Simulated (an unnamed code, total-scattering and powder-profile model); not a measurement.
## What does this PDF say?

The sample is crystalline BiB3. G(r) = 4πr[ρ(r) − ρ₀] is calculated in real space: each pair gives a Gaussian of variance (Ui + Uj)(1 − δ₂/r² + Qbroad²r²) and weight bi bj/⟨b⟩², damped by exp(−(Qdamp r)²/2) and cut at Qmax. Settings: neutron weights (absorption by B left out), Uiso Bi 0.003, B 0.0065 Å², Qmax 25 Å⁻¹, Qdamp 0.006 Å⁻¹, Qbroad 0.017 Å⁻¹, δ₂ 0 Å², r up to 10.0 Å.

```text
 0.90  -0.82   1.00  -0.92   1.10  -1.00   1.20  -1.09
 1.30  -1.18   1.40  -1.27   1.50  -1.37   1.60  -1.45
 1.70  -1.55   1.80  -1.64   1.90  -1.74   2.00  -1.79
 2.10  -1.68   2.20  -0.21   2.30   3.12   2.40   3.89
 2.50   0.46   2.60  -1.87   2.70  -2.09   2.80  -0.39
 2.90   4.92   3.00   7.24   3.10   2.63   3.20  -0.24
 3.30   1.76   3.40   1.41   3.50  -1.87   3.60  -3.08
 3.70  -3.27   3.80  -3.59   3.90  -3.40   4.00  -3.76
 4.10  -3.65   4.20  -3.41   4.30  -1.08   4.40   6.20
 4.50   9.18   4.60   4.30   4.70   0.70   4.80  -0.69
 4.90  -2.22   5.00  -3.14   5.10  -3.03   5.20  -0.60
 5.30   2.21   5.40   4.17   5.50   5.42   5.60   3.00
 5.70  -1.54   5.80  -2.92   5.90  -1.03   6.00  -0.80
 6.10  -3.43   6.20  -5.21   6.30  -4.62   6.40  -0.75
 6.50   3.52   6.60   2.73   6.70   0.27   6.80  -0.43
 6.90  -1.87   7.00  -3.16   7.10   0.34   7.20   7.93
 7.30  10.09   7.40   5.73   7.50   2.72   7.60  -0.44
 7.70  -4.60   7.80  -6.43   7.90  -7.14   8.00  -7.13
 8.10  -5.46   8.20  -0.62   8.30   3.63   8.40   1.16
 8.50  -0.40   8.60   4.46   8.70   6.81   8.80   4.34
 8.90   3.04   9.00   1.22   9.10  -3.85   9.20  -5.15
 9.30  -1.42   9.40   0.59   9.50   0.90   9.60  -0.84
 9.70  -1.86   9.80   1.25   9.90   0.77  10.00  -0.61
```
(pairs of r in Å and G in Å⁻²)

Q: Which pairs make the first peaks, at what distances and how many?

| maximum (Å) | G (Å⁻²) | heaviest pairs near it |
| --- | --- | --- |
| 2.37 | 4.2 | Bi–B 2.365 Å, 4 per Bi on average; B–B 2.365 Å, 2.7 per B on average |
| 2.98 | 7.4 | Bi–B 2.980 Å, 8 per Bi on average; B–B 2.980 Å, 5.3 per B on average |
| 3.34 | 2.2 | B–B 3.345 Å, 4 per B on average; Bi–Bi 3.345 Å, 4 per Bi on average |

Weights bi bj/⟨b⟩² an atom pair: Bi–Bi 1.95, Bi–B 1.21, B–B 0.75.

Below the shortest distance G follows −4πρ₀r with ρ₀ = 0.0725 Å⁻³, a slope of -0.910 Å⁻³. The cut at Qmax adds ripples of period 2π/Qmax = 0.25 Å.

The structure:

Space group I4/mmm (no. 139), a = 3.3453 Å, c = 9.8671 Å.

```csv
site,atom,x,y,z
2a,Bi,0,0,0
4d,B,1/2,0,1/4
2b,B,1/2,1/2,0
```

A made-up structure: cell and coordinates come from a PBE relaxation of a made-up starting structure.

Run time: 15 s on 4 threads of Arm Neoverse V2, shared host (unnamed code, cell relaxation, PBE, BiB3, 4 atoms, k-mesh 10×10×10, cutoff 420 eV).

[Logs are printed without paths, hosts, clocks, repeated set-up lines and the standing remarks that a program may print on its own settings, such as how far it seeks lower states.]

[A formula made up here can match a known compound.]
